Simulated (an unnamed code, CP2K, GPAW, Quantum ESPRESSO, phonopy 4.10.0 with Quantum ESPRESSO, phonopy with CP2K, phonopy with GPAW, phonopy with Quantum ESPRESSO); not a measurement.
# NaBeBr3 (Pm-3m): zone-centre modes from displaced atoms

Wanted: relaxed cell and Γ modes of NaBeBr3 (Pm-3m), from more than one program.

Method: DFT PBEsol, plane waves, GBRV ultrasoft pseudopotentials (first level), in Quantum ESPRESSO 7.5.

The structure was built from a prototype and need not be the compound's stable phase.

**1. Set-up**

Symmetry: Pm-3m, No. 221, cubic system. The conventional cell has a = 4.675 Å, b = 4.675 Å, c = 4.675 Å, α = 90.00°, β = 90.00°, γ = 90.00°. Nearest to Na lie 12 Br at 3.31 Å. Nearest to Be lie 6 Br at 2.34 Å. Br has 2 Be at 2.34 Å and 4 Na at 3.31 Å nearest. Farther neighbours and most contacts between anions are not listed.

Coordinates:

```cif
data_structure
_symmetry_space_group_name_H-M 'P 1'
_symmetry_Int_Tables_number 1
_cell_length_a 4.6754
_cell_length_b 4.6754
_cell_length_c 4.6754
_cell_angle_alpha 90.000
_cell_angle_beta 90.000
_cell_angle_gamma 90.000
_cell_volume 102.20
loop_
_atom_site_label
_atom_site_type_symbol
_atom_site_fract_x
_atom_site_fract_y
_atom_site_fract_z
_atom_site_occupancy
Na1 Na 0.00000 0.00000 0.00000 1
Be2 Be 0.50000 0.50000 0.50000 1
Br3 Br 0.50000 0.50000 0.00000 1
Br4 Br 0.50000 0.00000 0.50000 1
Br5 Br 0.00000 0.50000 0.50000 1
```

**2. A probe with smearing**

A cheap run with smearing and empty bands tells whether the crystal has a gap, which sets the smearing width and the k meshes later on.

This step: DFT PBEsol, scalar-relativistic, plane waves, PAW; PAW set soft_1 (unnamed code).

input.yaml reads:

```yaml
crystal:
  lattice:
    - [4.6754, 0.0, 0.0]
    - [0.0, 4.6754, 0.0]
    - [0.0, 0.0, 4.6754]
  atoms:
    - { symbol: Na, position: [0.0, 0.0, 0.0] }
    - { symbol: Be, position: [0.5, 0.5, 0.5] }
    - { symbol: Br, position: [0.5, 0.5, 0.0] }
    - { symbol: Br, position: [0.5, 0.0, 0.5] }
    - { symbol: Br, position: [0.0, 0.5, 0.5] }
kpoints:
  mp_grid: { grid: [4, 4, 4] }
hamiltonian:
  xc: pbesol
  pseudopotentials: { kind: paw, paw: { folder: soft_1 }, xc_functional: pbe }
scf:
  occupations: { method: gaussian, width: 0.1 }
output:
  forces: true
  stress: true
  eigenvalues: true
```

The run is started by

```bash
$ dft run input.yaml --threads 4 --pin off --max-ram 9216MiB --backend cpu --events-out ev --progress --plain --runs-dir out
```

Numbers of over 12 decimals in the logs are rounded to 6 here.

Output:

```text
Engine: dft, aarch64-unknown-linux-gnu
Pseudopotentials: kind: paw
Pseudopotential: Na, paw, valence charge 9, recommended cutoff 420 eV (normal), soft_1/Na.paw
Pseudopotential: Be, paw, valence charge 2, recommended cutoff 420 eV (normal), soft_1/Be.paw
Pseudopotential: Br, paw, valence charge 7, recommended cutoff 420 eV (normal), soft_1/Br.paw
Functional definition: PBEsol
  exchange = pbesol_x
  correlation = pbesol_c
Crystal: 5 atoms, lattice volume = 102.201 Å³
Basis set: ecut = 420 eV, 2007 PW (Γ), exchange–correlation on 64×64×64 points (8 copies of the dense FFT grid, shifted against one another)
Bands: 21, of which v1, the nominal top of the filled ones, is band 16 counted from 1 (15 counted from 0)
Symmetry: 48 space group operations
Space group: Pm-3m (ITA 221), of the structure as read, at distance tolerance 4.7e-5 Å
k-points: 10 of 64
Non-local potential: Na, projectors of the file, l = 0: 3, l = 1: 2, l = 2: 1
[...]
--- Forces (eV/Å), atoms counted from 1 ---
  atom   1  Na    -0.00000000     0.00000000     0.00000000
  atom   2  Be     0.00000000    -0.00000000     0.00000000
  atom   3  Br     0.00000000    -0.00000000     0.00000000
  atom   4  Br     0.00000000    -0.00000000    -0.00000000
  atom   5  Br     0.00000000     0.00000000     0.00000000
  max |Σ_I F_I| component: 1.97e-29 eV/Å
--- Stress (GPa, compression-positive) ---
        6.542517      -0.000000       0.000000
        0.000000       6.542517       0.000000
        0.000000       0.000000       6.542517
  P = ⅓ Tr σ = 6.5425 GPa (65.425 kbar)
--- Band table (eV; the first three rows and the last of 10) ---
  k-point 0: bands = [... 12 lower, 3.6880, 4.2073, 4.2073, 4.2073, 6.1263, 8.6926, 11.4998, 11.4998, ... 1 higher]
  k-point 1: bands = [... 12 lower, 3.2860, 3.3964, 4.0503, 4.0503, 7.0347, 9.8501, 11.5976, 12.0021, ... 1 higher]
  k-point 2: bands = [... 12 lower, 2.7580, 3.1391, 4.0282, 4.0282, 9.3858, 9.3875, 11.0762, 12.4500, ... 1 higher]
  k-point 9: bands = [... 12 lower, 4.0353, 5.2020, 5.2020, 5.2020, 8.3084, 9.0588, 9.0588, 9.0588, ... 1 higher]
[key lines of the parts left out:]
SCF converged after 7 iterations
Free energy (F): -9779.919599 eV
Fermi energy:    5.671780 eV
```

Wall time 0.68 s (4 threads of Arm Neoverse V1, shared host); peak memory 0.35 GiB; 2.1 s of CPU time.

Numbers from this step:

- pressure: 6.543 GPa
- gap on the k-mesh: 0.9244 eV
- volume per atom: 20.44 Å³

A gap of 0.92 eV opens on this mesh, so the crystal is taken as an insulator; the start stands at 6.5 GPa.

**3. Relaxing the cell, Quantum ESPRESSO PBEsol**

A level has its own equilibrium cell, which is sought here; levels that aren't relaxed below take the first one's cell. Plane waves with GBRV ultrasoft potentials: the basis doesn't move with the atoms and converges with the cutoff.

This step: DFT PBEsol, plane waves, GBRV ultrasoft pseudopotentials (Quantum ESPRESSO 7.5).

relax.py reads:

```python
import os
import numpy as np
from ase.io import read, write
from ase.calculators.espresso import Espresso, EspressoProfile
from ase.constraints import FixSymmetry
from ase.optimize import BFGS
from ase.filters import FrechetCellFilter

def calculator(label):
    return Espresso(profile=EspressoProfile(command='mpirun -n 4 pw.x -nk 4', pseudo_dir=os.path.abspath('pseudo')), directory=label,
                    pseudopotentials={'Na': 'Na.upf', 'Be': 'Be.upf', 'Br': 'Br.upf'}, kpts=(6, 6, 6),
                    input_data=dict(ecutwfc=61.0, ecutrho=366.0, occupations='smearing', smearing='gaussian', degauss=0.002, conv_thr=1e-10,
                                    mixing_beta=0.7, electron_maxstep=200, tprnfor=True, tstress=True, disk_io='none'))

atoms = read('POSCAR')
atoms.set_constraint(FixSymmetry(atoms, symprec=1e-3))
atoms.calc = calculator('relax')
opt = BFGS(FrechetCellFilter(atoms), trajectory='relax.traj')
if not opt.run(fmax=0.002, steps=80):
    raise RuntimeError('relaxation not converged')
print('cell', atoms.cell.cellpar().round(4), 'volume per atom', round(atoms.get_volume() / len(atoms), 4))
```

POSCAR reads:

```
Na Be Br
 1.0000000000000000
     4.6753999999999998    0.0000000000000000    0.0000000000000000
     0.0000000000000000    4.6753999999999998    0.0000000000000000
     0.0000000000000000    0.0000000000000000    4.6753999999999998
 Na  Be  Br 
   1   1   3
Direct
  0.0000000000000000  0.0000000000000000  0.0000000000000000
  0.5000000000000000  0.5000000000000000  0.5000000000000000
  0.5000000000000000  0.5000000000000000  0.0000000000000000
  0.5000000000000000  0.0000000000000000  0.5000000000000000
  0.0000000000000000  0.5000000000000000  0.5000000000000000
```

The run is started by

```bash
$ python relax.py
```

Output:

```text
[clock times left out]
Step          Energy          fmax
BFGS:    0    -3334.915969        0.844119
BFGS:    1    -3334.945579        0.790381
BFGS:    2    -3335.173842        0.092684
BFGS:    3    -3335.177640        0.012070
BFGS:    4    -3335.177727        0.000385
cell [ 4.8823  4.8823  4.8823 90.     90.     90.    ] volume per atom 23.2757
```

Relaxation path:

```tsv
step	energy less that of the first step (eV)	volume (Å³)
1	0.0000	102.20
2	-0.0296	102.94
3	-0.2579	114.50
4	-0.2617	116.13
5	-0.2618	116.38
```

```tsv
conventional cell, symmetrised	before	after	change
a (Å)	4.675	4.882	+4.4 %
b (Å)	4.675	4.882	+4.4 %
c (Å)	4.675	4.882	+4.4 %
volume (Å³/atom)	20.44	23.28	+13.9 %
```

The relaxed structure:

```
CELL_PARAMETERS angstrom
4.88230 0.00000 0.00000
0.00000 4.88230 0.00000
0.00000 0.00000 4.88230
ATOMIC_POSITIONS crystal
Na 0.00000 0.00000 0.00000
Be 0.50000 0.50000 0.50000
Br 0.50000 0.50000 0.00000
Br 0.50000 0.00000 0.50000
Br 0.00000 0.50000 0.50000
```

Numbers from this step:

```yaml
volume_per_atom: 23.28 Å³
```

The cutoff is raised for this step, since the stress converges more slowly than the forces and a low one would shrink the cell.

**4. Forces on displaced atoms, Quantum ESPRESSO PBEsol (own cell)**

At the zone centre all cells move alike, so single atoms of the unit cell are moved, by 0.01 Å along the few directions that symmetry leaves unlike.

forces.py reads:

```python
import os
import numpy as np
from ase.io import read, write
from ase.calculators.espresso import Espresso, EspressoProfile
from glob import glob

def calculator(label):
    return Espresso(profile=EspressoProfile(command='mpirun -n 4 pw.x -nk 4', pseudo_dir=os.path.abspath('pseudo')), directory=label,
                    pseudopotentials={'Na': 'Na.upf', 'Be': 'Be.upf', 'Br': 'Br.upf'}, kpts=(6, 6, 6),
                    input_data=dict(ecutwfc=45.0, ecutrho=270.0, occupations='smearing', smearing='gaussian', degauss=0.002, conv_thr=1e-10,
                                    mixing_beta=0.7, electron_maxstep=200, tprnfor=True, tstress=False, disk_io='none'))

forces = []
for name in sorted(glob('POSCAR-*')):
    atoms = read(name, format='vasp')
    atoms.calc = calculator(name.replace('POSCAR', 'disp'))
    forces.append(atoms.get_forces())
    print(name, 'energy', round(atoms.get_potential_energy(), 6), 'eV  largest force', round(float(abs(forces[-1]).max()), 5), 'eV/A', flush=True)
np.save('forces.npy', np.array(forces))
```

POSCAR reads:

```
Na Be Br
 1.0000000000000000
     4.8823002999999998    0.0000000000000000    0.0000000000000000
     0.0000000000000000    4.8823002999999998    0.0000000000000000
     0.0000000000000000    0.0000000000000000    4.8823002999999998
 Na  Be  Br 
   1   1   3
Direct
  0.0000000000000000  0.0000000000000000  0.0000000000000000
  0.4999999999999999  0.4999999999999999  0.4999999999999999
  0.4999999999999999  0.4999999999999999  0.0000000000000000
  0.4999999999999999  0.0000000000000000  0.4999999999999999
  0.0000000000000000  0.4999999999999999  0.4999999999999999
```

displace.py reads:

```python
import phonopy
from phonopy.interface.calculator import read_crystal_structure, write_supercells_with_displacements

cell, info = read_crystal_structure('POSCAR', interface_mode='vasp')
ph = phonopy.Phonopy(cell, supercell_matrix=[1, 1, 1], primitive_matrix='P')
ph.generate_displacements(distance=0.01)
write_supercells_with_displacements('vasp', ph.supercell, ph.supercells_with_displacements)
ph.save('phonopy_disp.yaml')
print(len(ph.supercells_with_displacements), 'displaced supercells of', len(ph.supercell), 'atoms')
```

The run is started by

```bash
$ python displace.py
$ python forces.py
```

Output:

```text
POSCAR-001 energy -3335.17391 eV  largest force 0.00147 eV/A
POSCAR-002 energy -3335.174017 eV  largest force 0.02298 eV/A
POSCAR-003 energy -3335.173821 eV  largest force 0.0169 eV/A
```

The largest force components lie between 0.0015 and 0.023 eV/Å; forces this small want a tight SCF. The forces are taken at 45 Ry, well under the cutoff of the relaxation, so they carry a larger basis error.

**5. Force constants by phonopy, Quantum ESPRESSO PBEsol (own cell)**

Forces over shifts give the constants, symmetry fills in the rest, and the drift of the forces is removed so that the acoustic modes vanish at Γ.

phonons.py reads:

```python
import numpy as np
import phonopy

ph = phonopy.load('phonopy_disp.yaml', produce_fc=False, is_nac=False)
f = np.load('forces.npy')
ph.forces = f - f.mean(axis=1, keepdims=True)
ph.produce_force_constants()
ph.symmetrize_force_constants()
ph.run_qpoints([[0, 0, 0]])
print('THz', np.round(ph.qpoints.frequencies[0], 3))
ph.set_irreps([0, 0, 0], degeneracy_tolerance=0.05)
ph.show_irreps()
```

The run is started by

```bash
$ python phonons.py
```

Output:

```text
THz [-8.118 -8.118 -8.118 -1.308 -1.308 -1.308 -0.     0.     0.     1.192
  1.192  1.192  3.853  3.853  3.853]

-------------------------------
  Irreducible representations
-------------------------------
q-point: [0. 0. 0.]
Point group: m-3m
Point group at q-point: m-3m

Original rotation matrices:

     1         2         3         4         5         6
 --------  --------  --------  --------  --------  --------
  1  0  0  -1  0  0   0 -1  0   0  1  0  -1  0  0   1  0  0
  0  1  0   0 -1  0   1  0  0  -1  0  0   0 -1  0   0  1  0
  0  0  1   0  0 -1   0  0  1   0  0 -1   0  0  1   0  0 -1

     7         8         9        10        11        12
 --------  --------  --------  --------  --------  --------
  0  1  0   0 -1  0   1  0  0  -1  0  0   0 -1  0   0  1  0
 -1  0  0   1  0  0   0 -1  0   0  1  0  -1  0  0   1  0  0
  0  0  1   0  0 -1   0  0 -1   0  0  1   0  0 -1   0  0  1

    13        14        15        16        17        18
 --------  --------  --------  --------  --------  --------
 -1  0  0   1  0  0   0  1  0   0 -1  0   0  0  1   0  0 -1
  0  1  0   0 -1  0   1  0  0  -1  0  0   1  0  0  -1  0  0
  0  0 -1   0  0  1   0  0 -1   0  0  1   0  1  0   0 -1  0

    19        20        21        22        23        24
 --------  --------  --------  --------  --------  --------
  0  0  1   0  0 -1   0  0  1   0  0 -1   0  0  1   0  0 -1
  0 -1  0   0  1  0  -1  0  0   1  0  0   0  1  0   0 -1  0
  1  0  0  -1  0  0   0 -1  0   0  1  0  -1  0  0   1  0  0

    25        26        27        28        29        30
 --------  --------  --------  --------  --------  --------
  0  0 -1   0  0  1   0  0 -1   0  0  1   0  0 -1   0  0  1
  1  0  0  -1  0  0   0 -1  0   0  1  0  -1  0  0   1  0  0
  0 -1  0   0  1  0  -1  0  0   1  0  0   0  1  0   0 -1  0

    31        32        33        34        35        36
 --------  --------  --------  --------  --------  --------
  0  0 -1   0  0  1   0  1  0   0 -1  0   1  0  0  -1  0  0
[...]
37        38        39        40        41        42
 --------  --------  --------  --------  --------  --------
[...]
43        44        45        46        47        48
 --------  --------  --------  --------  --------  --------
[...]
Transformation matrix:

 1.000  0.000  0.000
 0.000  1.000  0.000
 0.000  0.000  1.000

Rotation matrices after transformation matrix:

     E         i        C4        S4       C4^2       sgh
 --------  --------  --------  --------  --------  --------
[...]
C4        S4       C4^2       sgh       C2        sgd
 --------  --------  --------  --------  --------  --------
[...]
C4^2       sgh       C2        sgd       C3        S6
 --------  --------  --------  --------  --------  --------
[...]
C2        sgd       C3        S6        C4        S4
 --------  --------  --------  --------  --------  --------
[...]
C3        S6        C2        sgd       C3        S6
 --------  --------  --------  --------  --------  --------
[...]
C4        S4        C3        S6        C4        S4
 --------  --------  --------  --------  --------  --------
[...]
0  1  0   0 -1  0   0  0  1   0  0 -1   0  0  1   0  0 -1
  1  0  0  -1  0  0   1  0  0  -1  0  0   0 -1  0   0  1  0

    C3        S6        C2        sgd       C3        S6
 --------  --------  --------  --------  --------  --------
  0 -1  0   0  1  0  -1  0  0   1  0  0   0 -1  0   0  1  0
  0  0  1   0  0 -1   0  0  1   0  0 -1   0  0 -1   0  0  1
 -1  0  0   1  0  0   0  1  0   0 -1  0   1  0  0  -1  0  0

    C2        sgd       C3        S6        C4        S4
 --------  --------  --------  --------  --------  --------
 -1  0  0   1  0  0   0  1  0   0 -1  0   1  0  0  -1  0  0
  0  0 -1   0  0  1   0  0 -1   0  0  1   0  0 -1   0  0  1
  0 -1  0   0  1  0  -1  0  0   1  0  0   0  1  0   0 -1  0

Character table:

  1 (  -8.118): T1u
    ( 3,   0.0) ( 3, 180.0) ( 1,   0.0) ( 1, 180.0) ( 1, 180.0) ( 1,   0.0)
    ( 1,   0.0) ( 1, 180.0) ( 1, 180.0) ( 1,   0.0) ( 1, 180.0) ( 1,   0.0)
    ( 1, 180.0) ( 1,   0.0) ( 1, 180.0) ( 1,   0.0) ( 0,   0.0) ( 0,   0.0)
    ( 1, 180.0) ( 1,   0.0) ( 0,   0.0) ( 0,   0.0) ( 1,   0.0) ( 1, 180.0)
    ( 0,   0.0) ( 0,   0.0) ( 1, 180.0) ( 1,   0.0) ( 0,   0.0) ( 0,   0.0)
    ( 1,   0.0) ( 1, 180.0) ( 0,   0.0) ( 0,   0.0) ( 1,   0.0) ( 1, 180.0)
    ( 0,   0.0) ( 0,   0.0) ( 1, 180.0) ( 1,   0.0) ( 0,   0.0) ( 0,   0.0)
    ( 1, 180.0) ( 1,   0.0) ( 0,   0.0) ( 0,   0.0) ( 1,   0.0) ( 1, 180.0)

  4 (  -1.308): T1u
    ( 3,   0.0) ( 3, 180.0) ( 1,   0.0) ( 1, 180.0) ( 1, 180.0) ( 1,   0.0)
    ( 1,   0.0) ( 1, 180.0) ( 1, 180.0) ( 1,   0.0) ( 1, 180.0) ( 1,   0.0)
    ( 1, 180.0) ( 1,   0.0) ( 1, 180.0) ( 1,   0.0) ( 0,   0.0) ( 0,   0.0)
    ( 1, 180.0) ( 1,   0.0) ( 0,   0.0) ( 0,   0.0) ( 1,   0.0) ( 1, 180.0)
    ( 0,   0.0) ( 0,   0.0) ( 1, 180.0) ( 1,   0.0) ( 0,   0.0) ( 0,   0.0)
    ( 1,   0.0) ( 1, 180.0) ( 0,   0.0) ( 0,   0.0) ( 1,   0.0) ( 1, 180.0)
    ( 0,   0.0) ( 0,   0.0) ( 1, 180.0) ( 1,   0.0) ( 0,   0.0) ( 0,   0.0)
    ( 1, 180.0) ( 1,   0.0) ( 0,   0.0) ( 0,   0.0) ( 1,   0.0) ( 1, 180.0)

  7 (  -0.000): T1u
[...]
10 (   1.192): T2u
[...]
13 (   3.853): T1u
    ( 3,   0.0) ( 3, 180.0) ( 1,   0.0) ( 1, 180.0) ( 1, 180.0) ( 1,   0.0)
    ( 1,   0.0) ( 1, 180.0) ( 1, 180.0) ( 1,   0.0) ( 1, 180.0) ( 1,   0.0)
    ( 1, 180.0) ( 1,   0.0) ( 1, 180.0) ( 1,   0.0) ( 0,   0.0) ( 0,   0.0)
    ( 1, 180.0) ( 1,   0.0) ( 0,   0.0) ( 0,   0.0) ( 1,   0.0) ( 1, 180.0)
    ( 0,   0.0) ( 0,   0.0) ( 1, 180.0) ( 1,   0.0) ( 0,   0.0) ( 0,   0.0)
    ( 1,   0.0) ( 1, 180.0) ( 0,   0.0) ( 0,   0.0) ( 1,   0.0) ( 1, 180.0)
    ( 0,   0.0) ( 0,   0.0) ( 1, 180.0) ( 1,   0.0) ( 0,   0.0) ( 0,   0.0)
    ( 1, 180.0) ( 1,   0.0) ( 0,   0.0) ( 0,   0.0) ( 1,   0.0) ( 1, 180.0)
```

Worked out from the results:

| Quantity | Value |
| --- | --- |
| highest optical zone-centre mode (no LO-TO term) | 128.5 cm⁻¹ |
| lowest optical zone-centre mode | -270.8 cm⁻¹ |

No LO-TO term; unit eigenvectors of the mass-weighted matrix. Modes at Γ, with each element's share of the kinetic energy (negative means imaginary):

```tsv
mode	frequency (cm⁻¹)	symmetry	Na %	Be %	Br %
1	-270.8	T1u	0	95	5
2	-270.8	T1u	0	95	5
3	-270.8	T1u	0	95	5
4	-43.6	T1u	91	1	8
5	-43.6	T1u	91	1	8
6	-43.6	T1u	91	1	8
7	0.0	T1u	8	3	88
8	0.0	T1u	8	3	88
9	0.0	T1u	8	3	88
10	39.8	T2u	0	0	100
11	39.8	T2u	0	0	100
12	39.8	T2u	0	0	100
13	128.5	T1u	0	1	99
14	128.5	T1u	0	1	99
15	128.5	T1u	0	1	99
```

Displacements in mode 1 (-270.8 cm⁻¹), the largest set to 1:
```
Na1  0.00  0.02  0.01
Be2  0.00  1.00  0.73
Br3  0.00 -0.03 -0.05
Br4  0.00 -0.07 -0.02
Br5  0.00 -0.03 -0.02
```

Displacements in mode 13 (128.5 cm⁻¹), the largest set to 1:
```
Na1  0.00 -0.13  0.00
Be2  0.00  0.36 -0.01
Br3  0.00 -0.50 -0.03
Br4  0.00  1.00  0.02
Br5  0.00 -0.50  0.02
```

The lowest optical mode at Γ is imaginary, 271i cm⁻¹.

**6. Forces on displaced atoms, GPAW LDA szp(dzp)**

Atomic orbitals (szp(dzp)) on a grid make a smaller and less complete basis than plane waves.

This step: DFT LDA, scalar-relativistic, numerical atomic orbitals (szp(dzp)), GPAW PAW setups (GPAW 26.7.0).

forces.py reads:

```python
import os
import numpy as np
from ase.io import read, write
from gpaw import GPAW, FermiDirac
from glob import glob
from ase.parallel import parprint, world

def calculator(label):
    return GPAW(mode='lcao', basis='szp(dzp)', h=0.14, xc='LDA', kpts={'size': (6, 6, 6), 'gamma': True},
                occupations=FermiDirac(0.01), convergence={'density': 1e-7}, maxiter=200, txt=label + '.txt')

forces = []
for name in sorted(glob('POSCAR-*')):
    atoms = read(name, format='vasp')
    atoms.calc = calculator(name.replace('POSCAR', 'disp'))
    forces.append(atoms.get_forces())
    parprint(name, 'energy', round(atoms.get_potential_energy(), 6), 'eV  largest force', round(float(abs(forces[-1]).max()), 5), 'eV/A', flush=True)
if world.rank == 0:
    np.save('forces.npy', np.array(forces))
```

POSCAR is that of step 4.

displace.py is that of step 4.

The run is started by

```bash
$ python displace.py
$ mpirun -n 4 gpaw python forces.py
```

Output:

```text
POSCAR-001 energy -14.950371 eV  largest force 0.003 eV/A
POSCAR-002 energy -14.950471 eV  largest force 0.02152 eV/A
POSCAR-003 energy -14.950295 eV  largest force 0.01789 eV/A
```

Numbers from this step:

* net force left over, by displaced cell: 2.40e-4, 3.00e-5, 0.00473 eV/Å

The largest force components lie between 0.003 and 0.022 eV/Å; forces this small want a tight SCF. The forces don't sum to zero: up to 0.0047 eV/Å is left over, a ripple of the grid that the frequencies inherit.

[end of part 1 of 2]

[Host names and launcher messages were left out of these logs when they were recorded.]

[Logs are printed without paths, hosts, clocks, repeated set-up lines and the standing remarks that a program may print on its own settings, such as how far it seeks lower states.]

[Hosts, paths, dates, database ids (printed as entryN), source tags and the programs' standing remarks are cut or masked in the printed files.]
